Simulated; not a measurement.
# TiSe2 (model structure): what the settings do to the optical spectrum, part 2 of 2

Aim: to see which settings the spectrum of TiSe2 (model structure) depends on, and what each costs. The structure is a model built here, which may or may not match a known phase.

DFT, PBE, plane-wave PAW, default files, scalar-relativistic, independent-particle optical response without local fields.

So far. Step 4 (Line width, 0.3 eV): The strongest peak, at 1.12 eV before, now lies at 3.82 eV (another peak of like height takes the lead), in 68 % of the base run's time.

### Step 7. Functional PBEsol

The cell stays as it is, so only the potential changes with the functional.

This step: DFT, PBEsol, plane-wave PAW, default files, scalar-relativistic, independent-particle optical response without local fields.

input.yaml reads:

```yaml
crystal:
  lattice:
    - [3.4835144184, 0.0, 0.0]
    - [-1.7417572092, 3.0168119808, 0.0]
    - [0.0, 0.0, 42.2577668147]
  atoms:
    - { symbol: Se, position: [0.0, 0.0, 0.2636810503] }
    - { symbol: Se, position: [0.6666666667, 0.3333333333, 0.1898125554] }
    - { symbol: Se, position: [0.0, 0.0, 0.4072361577] }
    - { symbol: Se, position: [0.3333333333, 0.6666666667, 0.333405415] }
    - { symbol: Ti, position: [0.3333333333, 0.6666666667, 0.2267955938] }
    - { symbol: Ti, position: [0.6666666667, 0.3333333333, 0.3701399658] }
  periodic: [true, true, false]
kpoints:
  mp_grid: { grid: [12, 12, 1] }
scf:
  occupations: { method: fermi_dirac, width: 0.1 }
hamiltonian:
  xc: pbesol
  pseudopotentials: { kind: paw }
output:
  optics:
    e_range: [0, 12]
    de: 0.05
    sigma: 0.05
    drude_damping: 0.1
    nscf_kmesh: { grid: [18, 18, 1] }
    bands: { spectra_wanted_up_to: 12 }
```

On the command line:

```console
$ dft run input.yaml --threads 4 --pin off --max-ram 8192MiB --backend cpu --events-out ev --progress --plain --runs-dir out
```

Numbers of over 12 decimals in the logs are rounded to 6 here.

The program printed:

```text
[...]
Crystal: 6 atoms, lattice volume = 444.091 Å³
Basis set: ecut = 420 eV, 8667 PW (Γ)
Bands: 53, of which v1, the nominal top of the filled ones, is band 44 counted from 1 (43 counted from 0)
[...]
k-points: 19 of 144 (time reversal used)
[...]
SCF 1 converged in 12 iterations: F = -26651.385887 eV  dr2 = 8.52e-13
[...]
SCF converged after 12 iterations
Free energy (F): -26651.385887 eV
[...]
Fermi energy:    -5.421723 eV
[...]
(head of the table of spectra)
# intraband_term = drude
# n_periodic_directions = 2
[...]
# eps1_interband_at_0_completed(xx yy zz) = 26.556809 26.556809 9.825772
# k_sum = mesh_cells
# eps2_relative_error = 0.0016
# drude_weight_relative_error = 0.0024
# eps1_interband_at_0_relative_error = 0.0037
# f_sum_interband_n_eff(xx yy zz) = 37.668219 37.668219 38.733163
# f_sum_interband_n_eff_momentum_only(xx yy zz) = 33.311735 33.311735 34.360423
# fermi_ev = -5.408980
# fermi_mp_grid = 18 18 1
# fermi_mp_shift = 0 0 0
# occupation_method = fermi_dirac
# smearing_width_ev = 1e-1
# drude_damping_ev = 1e-1
[...]
# drude_plasma_energy_ev(xx yy zz) = 1.749100 1.749100 0.000000
# f_sum_intraband_n_eff(xx yy zz) = 0.985343 0.985343 0.000000
# f_sum_n_eff(xx yy zz) = 38.653561 38.653561 38.733163 of n_electrons = 88.000000
```

The job ended after 9 min (4 threads of Intel Xeon Platinum 8175M at 2.50GHz (Skylake/Cascade Lake), shared host; peak memory 2.9 GiB; 27 min of CPU time).

This step gave:

* strongest absorbance peak: 1.084 eV
* peak absorbance: 27.75 %
* spectra valid up to: 20.06 eV
* program's estimate of the k-sum error in Im epsilon: 0.16 %
* electrons in the f-sum: 38.65

The absorbance of the free sheet has structure finer than the step of the table below, so its rows give means over 0.25 eV, whole bins alone (the curve runs from 0.3 to 12 eV). Peaks (eV: height): base run 1.100: 27.8, 2.600: 14.4, 3.800: 27.5, 4.750: 24.1, 5.500: 17.7, 7.900: 17.9, 9.850: 23.8; functional PBEsol 1.100: 27.7, 2.600: 14.8, 3.800: 27.4, 4.750: 24.2, 5.500: 17.7, 7.850: 18.8, 9.300: 23.9.

The runs together. Absorbance of the free sheet against photon energy; means over each step:

```
photon energy (eV)  base run (%)  functional PBEsol (%)
              0.50          4.94                   5.22
              0.75          8.39                   9.23
              1.00          22.1                   23.3
              1.25          22.2                   21.0
              1.50          11.0                   10.7
              1.75          7.39                   7.28
              2.00          6.21                   6.26
              2.25          6.96                   7.30
              2.50          12.1                   12.5
              2.75          12.8                   12.9
              3.00          10.8                   10.8
              3.25          13.6                   13.7
              3.50          20.6                   20.4
              3.75          26.0                   25.6
              4.00          22.7                   22.8
              4.25          19.1                   19.1
              4.50          20.4                   20.1
              4.75          23.2                   23.2
              5.00          19.1                   19.6
              5.25          14.5                   14.7
              5.50          16.7                   16.9
              5.75          11.8                   12.4
              6.00          9.59                   9.71
              6.25          8.67                   8.94
              6.50          6.88                   7.68
              6.75          6.83                   7.00
              7.00          5.95                   6.47
              7.25          7.61                   8.30
              7.50          12.7                   13.3
              7.75          17.2                   17.9
              8.00          15.7                   17.1
              8.25          17.7                   18.8
              8.50          19.7                   21.0
              8.75          20.8                   20.8
              9.00          22.4                   22.5
              9.25          22.9                   23.2
              9.50          23.4                   22.5
              9.75          22.7                   22.4
             10.00          22.2                   21.4
             10.25          20.3                   20.1
             10.50          21.3                   20.9
             10.75          19.2                   18.8
             11.00          18.5                   18.4
             11.25          18.8                   18.0
             11.50          16.0                   16.1
             11.75          17.1                   16.4
```

The strongest peak goes from 1.12 to 1.08 eV, at about the same cost.

### Step 8. Results

| Property | Result |
| --- | --- |
| strongest absorbance peak | 1.12 eV |
| peak absorbance | 27.9 % |

In the base run the highest peak of the absorbance, the carriers’ rise at the lowest energies apart, is 27.9 % of normally incident light, at 1.12 eV (E ∥ x, up to 12 eV). The carriers' damping of 0.1 eV is typed, not computed; it shapes the response at the lowest energies. The run has no spin polarisation; magnetic order or correlation, untested here, could change the spectrum. In the base run the cell is 42.3 Å high, and the in-plane polarisability is (ε − 1) times that height over 4π; a run in another cell uses its own height. The Fermi-Dirac width of 0.1 eV acts as an electron temperature of 1200 K in the carriers' term.

[Logs are printed without paths, hosts, clocks, repeated set-up lines and the standing remarks that a program may print on its own settings, such as how far it seeks lower states.]

[Hosts, paths, dates, database ids (printed as entryN), source tags and the programs' standing remarks are cut or masked in the printed files.]
